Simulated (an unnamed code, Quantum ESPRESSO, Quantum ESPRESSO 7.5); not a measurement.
# Band edges of Zr2CCl2 MXene, 1 layer under strain

Wanted: deformation of the bands of Zr2CCl2 MXene, 1 layer, driven from Python.

Program: Quantum ESPRESSO 7.5. Level of theory: plane-wave DFT, PBE, GBRV ultrasoft pseudopotentials (geometry by the unnamed code with PAW datasets; geometry under PBE). Results are calculated unless marked as measured.

This is a report of a sequence of runs, with most program output left out.

## (1) Starting point

The cell holds 5 atoms: 2 Cl, 2 Zr and 1 C. Its edges and angles: a = 3.289 Å, b = 3.289 Å, c = 21.133 Å, α = 90.0°, β = 90.0°, γ = 120.0°. It derives from Zr2CCl2. Vacuum lies along c.

## (2) Relaxation with the unnamed code

The geometry comes first, from a plane-wave PAW code, so that the later runs on this slab share one structure.

File input.yaml:

```yaml
crystal:
  lattice:
    - [3.289, 0.0, 0.0]
    - [-1.6445, 2.848357553, 0.0]
    - [0.0, 0.0, 21.1328385145]
  atoms:
    - { symbol: Cl, position: [0.3333333333, 0.6666666667, 0.3548978995] }
    - { symbol: Zr, position: [0.6666666667, 0.3333333333, 0.4385907495] }
    - { symbol: C, position: [0.0, 0.0, 0.5] }
    - { symbol: Zr, position: [0.3333333333, 0.6666666667, 0.5614092505] }
    - { symbol: Cl, position: [0.6666666667, 0.3333333333, 0.6451021005] }
kpoints:
  mp_grid: { grid: [12, 12, 1] }
hamiltonian:
  xc: pbe
scf:
  occupations: { method: fermi_dirac, width: 0.05 }
  convergence: { dr2_threshold: 1.0e-08 }
efield:
  axis: 3
  dipole_correction: true
  ramp_position: 0.97
  ramp_width: 0.04
relax:
  f_tol: 0.01
  cell: { fix: [c, alpha, beta] }
output:
  write_potential: true
  write_density: true
  volumetric_format: npy
```

On the command line:

```sh
dft run input.yaml --threads 4 --pin off --max-ram 8192MiB --backend cpu --events-out ev --progress --plain --runs-dir out
```

Wall time 12 s (4 threads of Arm Neoverse V2, shared host); peak memory 0.53 GiB; 44 s of CPU time.

Relaxation path:

| step | energy less that of the first step (eV) | largest force component (eV/Å) | pressure (GPa) | volume (Å³) |
| --- | --- | --- | --- | --- |
| 1 | 0.0000 | 1.5047 | 3.13 | 197.98 |
| 2 | -0.2629 | 1.7448 | 0.75 | 218.20 |
| 3 | -0.3480 | 0.4775 | -0.72 | 217.66 |
| 4 | -0.3605 | 0.0518 | -0.13 | 217.00 |
| 5 | -0.3608 | 0.0077 | -0.01 | 216.61 |
| 6* | -0.3661 | 0.0079 | 0.02 | 216.61 |

Relaxation steps marked * repeat the geometry before them on a plane-wave basis chosen anew for their cell, so energy and pressure can jump there.

| cell as run | before | after | change |
| --- | --- | --- | --- |
| a (Å) | 3.289 | 3.440 | +4.6 % |
| b (Å) | 3.289 | 3.440 | +4.6 % |

The atoms that moved most (Å, along periodic axes as changes of fractional coordinates times the final cell, across vacuum about the mean position):

| atom | dx | dy | dz | length |
| --- | --- | --- | --- | --- |
| Zr2 | 0.000 | 0.000 | 0.102 | 0.102 |
| Zr4 | 0.000 | 0.000 | -0.102 | 0.102 |
| Cl5 | 0.000 | 0.000 | -0.077 | 0.077 |
| Cl1 | 0.000 | 0.000 | 0.077 | 0.077 |

The relaxed structure:

```cif
data_structure
_symmetry_space_group_name_H-M 'P 1'
_symmetry_Int_Tables_number 1
_cell_length_a 3.4403
_cell_length_b 3.4403
_cell_length_c 21.1328
_cell_angle_alpha 90.000
_cell_angle_beta 90.000
_cell_angle_gamma 120.000
_cell_volume 216.61
loop_
_atom_site_label
_atom_site_type_symbol
_atom_site_fract_x
_atom_site_fract_y
_atom_site_fract_z
_atom_site_occupancy
Cl1 Cl 0.33333 0.66667 0.35856 1
Zr2 Zr 0.66667 0.33333 0.44341 1
C3 C 0.00000 0.00000 0.50000 1
Zr4 Zr 0.33333 0.66667 0.55659 1
Cl5 Cl 0.66667 0.33333 0.64144 1
```

Read from the output:

```
free energy                     : -10785.1851 eV
energy at zero smearing         : -10785.1806 eV
smearing term TS                : 0.009037 eV
Fermi energy                    : 2.145 eV
symmetry operations             : 6
work function of the upper face : 4.336 eV
work function of the lower face : 4.336 eV
dipole along the normal         : 1.87e-7 e·Å
```

## (3) Running the series

Under ESM bc1 levels count from the vacuum, or from the mean of the two vacuum levels where the sheet has a dipole, so band edges at unlike strains can be compared.

Level of this step: plane-wave DFT, PBE, GBRV ultrasoft pseudopotentials (Quantum ESPRESSO 7.5).

File run.py:

```python
import json
import numpy as np
from ase import Atoms
from ase.calculators.espresso import Espresso, EspressoProfile

profile = EspressoProfile(command='mpirun -n 4 pw.x -nk 4', pseudo_dir='../pseudo')
pseudopotentials = {'C': 'c_pbe_v1.2.uspp.F.UPF', 'Cl': 'cl_pbe_v1.4.uspp.F.UPF', 'Zr': 'zr_pbe_v1.uspp.F.UPF'}
system = {'ecutwfc': 40, 'ecutrho': 200, 'occupations': 'smearing', 'smearing': 'fd', 'degauss': 0.002}


def calculator(name, kpts, **extra):
    data = dict(control=dict(tprnfor=True, verbosity='high', disk_io='none'),
                system=system | extra,
                electrons=dict(conv_thr=1e-09, mixing_beta=0.4, mixing_mode='plain',
                               electron_maxstep=100))
    return Espresso(profile=profile, directory=name, pseudopotentials=pseudopotentials, kpts=kpts, input_data=data)


def centre(atoms):
    z = atoms.positions[:, 2]
    atoms.positions[:, 2] -= (z.max() + z.min()) / 2  # ESM wants the slab about z = 0
    return atoms

sheet = Atoms(
    ['Cl', 'Zr', 'C', 'Zr', 'Cl'],
    scaled_positions=[
        [0.3333333333, 0.6666666667, 0.3585593598],
        [0.6666666667, 0.3333333333, 0.4434129728],
        [0.0000000000, 0.0000000000, 0.4999999994],
        [0.3333333333, 0.6666666667, 0.5565870287],
        [0.6666666667, 0.3333333333, 0.6414406394]],
    cell=[
        [3.440269438075, 0.000000000000, 0.000000000000],
        [-1.720134719037, 2.979360729236, 0.000000000000],
        [0.000000000000, 0.000000000000, 21.132838514500]],
    pbc=True)

rows = []
for strain in [-0.03, -0.015, 0.0, 0.015, 0.03]:
    atoms = sheet.copy()
    atoms.set_cell(sheet.cell.array * [[1 + strain], [1 + strain], [1]], scale_atoms=True)
    atoms = centre(atoms)
    atoms.calc = calculator(f's{strain:+.3f}', (12, 12, 1), assume_isolated='esm', esm_bc='bc1', nbnd=25)
    energy = atoms.get_potential_energy()
    levels = np.array([atoms.calc.get_eigenvalues(kpt=i) for i in range(len(atoms.calc.get_ibz_k_points()))])
    top, bottom = levels[:, 20].max(), levels[:, 21].min()
    direct = (levels[:, 21] - levels[:, 20]).min()
    rows.append([strain, energy, top, bottom, direct])
    print(f'strain {strain:+.3f}: E = {energy:.5f} eV, valence top {top:.3f}, conduction bottom {bottom:.3f}, '
          f'gap {bottom - top:.3f}, least direct gap {direct:.3f} eV')

x, energy, top, bottom, direct = np.array(rows).T
area = np.linalg.norm(np.cross(*sheet.cell[:2]))
stiffness = np.polyfit(x, energy, 2)[0] / area * 16.0218  # C11 + C12, heights clamped
print(f'valence and conduction edges move by {np.polyfit(x, top, 1)[0]:.2f} and {np.polyfit(x, bottom, 1)[0]:.2f} eV per unit biaxial strain')
print(f'C11 + C12 with clamped heights: {stiffness:.1f} N/m')
json.dump(dict(rows=rows, stiffness=stiffness), open('result.json', 'w'))
```

On the command line:

```sh
OMP_NUM_THREADS=1 python run.py
```

Numbers from this step:

| Item | Value |
| --- | --- |
| biaxial stiffness | 258.4 N/m |

Band edge from the vacuum level against biaxial strain:

| biaxial strain (%) | valence top (eV) | conduction bottom (eV) |
| --- | --- | --- |
| -3.00 | -3.68 | -4.22 |
| -1.50 | -3.72 | -4.26 |
| 0.00 | -3.77 | -4.32 |
| 1.50 | -3.83 | -4.41 |
| 3.00 | -3.89 | -4.50 |

The gap by biaxial strain:

| biaxial strain (%) | on the mesh (eV) | least direct (eV) |
| --- | --- | --- |
| -3.00 | -0.544 | 0 |
| -1.50 | -0.534 | 0 |
| 0.00 | -0.545 | 0 |
| 1.50 | -0.583 | 0 |
| 3.00 | -0.615 | 0 |

The energy over the lowest by biaxial strain:

| biaxial strain (%) | energy over the lowest (meV) |
| --- | --- |
| -3.00 | 160 |
| -1.50 | 38.5 |
| 0.00 | 0 |
| 1.50 | 35.6 |
| 3.00 | 138 |

## (4) The script: PBE, SG15 norm-conserving

Level of this step: plane-wave DFT, PBE, SG15 norm-conserving pseudopotentials (Quantum ESPRESSO 7.5).

run.py, as its differences from the input of step 3:

```diff
@@ -6,4 +6,4 @@
 profile = EspressoProfile(command='mpirun -n 4 pw.x -nk 4', pseudo_dir='../pseudo')
-pseudopotentials = {'C': 'c_pbe_v1.2.uspp.F.UPF', 'Cl': 'cl_pbe_v1.4.uspp.F.UPF', 'Zr': 'zr_pbe_v1.uspp.F.UPF'}
-system = {'ecutwfc': 40, 'ecutrho': 200, 'occupations': 'smearing', 'smearing': 'fd', 'degauss': 0.002}
+pseudopotentials = {'C': 'C_ONCV_PBE-1.2.upf', 'Cl': 'Cl_ONCV_PBE-1.2.upf', 'Zr': 'Zr_ONCV_PBE-1.2.upf'}
+system = {'ecutwfc': 60, 'ecutrho': 240, 'occupations': 'smearing', 'smearing': 'fd', 'degauss': 0.002}
```

On the command line:

```sh
OMP_NUM_THREADS=1 python run.py
```

This step gave:

```
biaxial stiffness : 259.4 N/m
```

Table of band edge from the vacuum level by biaxial strain:

| biaxial strain (%) | valence top (eV) | conduction bottom (eV) |
| --- | --- | --- |
| -3.00 | -3.67 | -4.22 |
| -1.50 | -3.72 | -4.25 |
| 0.00 | -3.77 | -4.31 |
| 1.50 | -3.82 | -4.41 |
| 3.00 | -3.88 | -4.50 |

Table of gap by biaxial strain:

| biaxial strain (%) | on the mesh (eV) | least direct (eV) |
| --- | --- | --- |
| -3.00 | -0.546 | 0 |
| -1.50 | -0.535 | 0 |
| 0.00 | -0.548 | 0 |
| 1.50 | -0.586 | 0 |
| 3.00 | -0.617 | 0 |

Table of energy over the lowest by biaxial strain:

| biaxial strain (%) | energy over the lowest (meV) |
| --- | --- |
| -3.00 | 168 |
| -1.50 | 42.4 |
| 0.00 | 0 |
| 1.50 | 32.0 |
| 3.00 | 131 |

## (5) Worked from the printed numbers

Under equal strain ε in the plane, E = A (C11 + C12) ε². From the points at ±1.5 %: d²E/dε² = (38.54 + 35.58 − 2 × 0.00) meV / 0.015² = 329 eV, and 329/(2 × 10.250 Å²) × 16.02 = 257 N/m.

## (6) What came out

```json
{
 "C11 + C12, heights clamped, PBE, GBRV ultrasoft": "258 N/m",
 "C11 + C12, heights clamped, PBE, SG15 norm-conserving": "259 N/m"
}
```

In words: The sheet's biaxial stiffness comes to 258 N/m (PBE, GBRV ultrasoft). The bands overlap at every strain: the sheet is a metal, and edges by band count are no gaps. Heights are clamped under strain, which makes a sheet with several atomic planes too stiff. Semilocal gaps are too small. Spin-orbit coupling is left out; depending on the atoms that carry the levels of interest, it can split and shift them by tens to hundreds of meV.

[Logs are printed without paths, hosts, clocks, repeated set-up lines and the standing remarks that a program may print on its own settings, such as how far it seeks lower states.]

[Hosts, paths, dates, database ids (printed as entryN), source tags and the programs' standing remarks are cut or masked in the printed files.]

[Maps of the electrostatic potential energy from the unnamed code leave out the sawtooth potential of an applied field or a dipole correction, so their vacuum need not be flat; planar profiles and work functions include it.]
